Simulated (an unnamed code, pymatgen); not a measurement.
## Indexing a powder pattern

A single-phase powder gives the lines below with neutrons of λ = 1.594 Å. It contains Hg and Lu.

Calculated pattern (pymatgen): kinematic powder neutron diffraction, constant wavelength, bound coherent scattering lengths of natural elements, Lorentz factor 1/(sin² θ cos θ), nuclear scattering alone, isotropic B of 0.25 Å² (Hg) and 0.28 Å² (Lu). Listed are lines of intensity 1 or more between 0° and 90°.

```
2θ (°)   d (Å)      I
22.096  4.1590    2.6
25.568  3.6018    1.4
36.472  2.5469  100.0
43.055  2.1720    2.2
52.534  1.8009   26.0
57.667  1.6526    1.3
59.312  1.6108    1.2
65.642  1.4704   72.4
70.185  1.3863    1.3
77.492  1.2734   28.7
81.771  1.2176    1.6
88.812  1.1390   49.2
```

**Task.** Index the lines, give the cell and say what the absences tell of the space group.

Take 1/d² = (2 sin θ/λ)² for each line. The values are whole multiples N of one number, 0.019271 Å⁻², so the metric is cubic with N = h² + k² + l².

| 2θ (°) | 1/d² (Å⁻²) | N | hkl | a = d√N (Å) |
| --- | --- | --- | --- | --- |
| 22.096 | 0.05781 | 3 | 111 | 7.2036 |
| 25.568 | 0.07708 | 4 | 200 | 7.2037 |
| 36.472 | 0.15416 | 8 | 220 | 7.2037 |
| 43.055 | 0.21198 | 11 | 311 | 7.2036 |
| 52.534 | 0.30833 | 16 | 400 | 7.2036 |
| 57.667 | 0.36615 | 19 | 331 | 7.2036 |
| 59.312 | 0.38541 | 20 | 420 | 7.2036 |
| 65.642 | 0.46250 | 24 | 422 | 7.2036 |
| 70.185 | 0.52031 | 27 | 511, 333 | 7.2036 |
| 77.492 | 0.61667 | 32 | 440 | 7.2036 |
| 81.771 | 0.67448 | 35 | 531 | 7.2036 |
| 88.812 | 0.77082 | 40 | 620 | 7.2037 |

Cell: a = 7.2036 Å; volume 373.8 Å³.

All indices obey h, k, l all odd or all even, so the lattice is face-centred (F). The space group sets no further condition on zones or rows. Absences alone leave F23, Fm-3, F432, F-43m and Fm-3m; intensities must choose among them.

The lines alone don't give the cell's content. In the model, 4 formula units of LuHg3 fill the cell, 23.4 Å³ a site, density 13.80 g/cm³.

Structure used (LuHg3, Fm-3m (no. 225)):

| site | atom | x | y | z |
| --- | --- | --- | --- | --- |
| 8c | Hg | 1/4 | 1/4 | 3/4 |
| 4b | Hg | 1/2 | 0 | 0 |
| 4a | Lu | 0 | 0 | 0 |

A made-up structure: cell and coordinates come from a PBE relaxation of a made-up starting structure.

Wall times of the underlying runs (LuHg3), all on 4 threads of Arm Neoverse V2, shared host:

| program | run | level | atoms | k-mesh | cutoff | wall time |
| --- | --- | --- | --- | --- | --- | --- |
| pymatgen | neutron powder pattern | – | – | – | – | 1.2 s |
| unnamed code | cell relaxation | PBE | 4 | 6×6×6 | 420 eV | 6.1 s |

[Logs are printed without paths, hosts, clocks, repeated set-up lines and the standing remarks that a program may print on its own settings, such as how far it seeks lower states.]

[A formula made up here can match a known compound.]
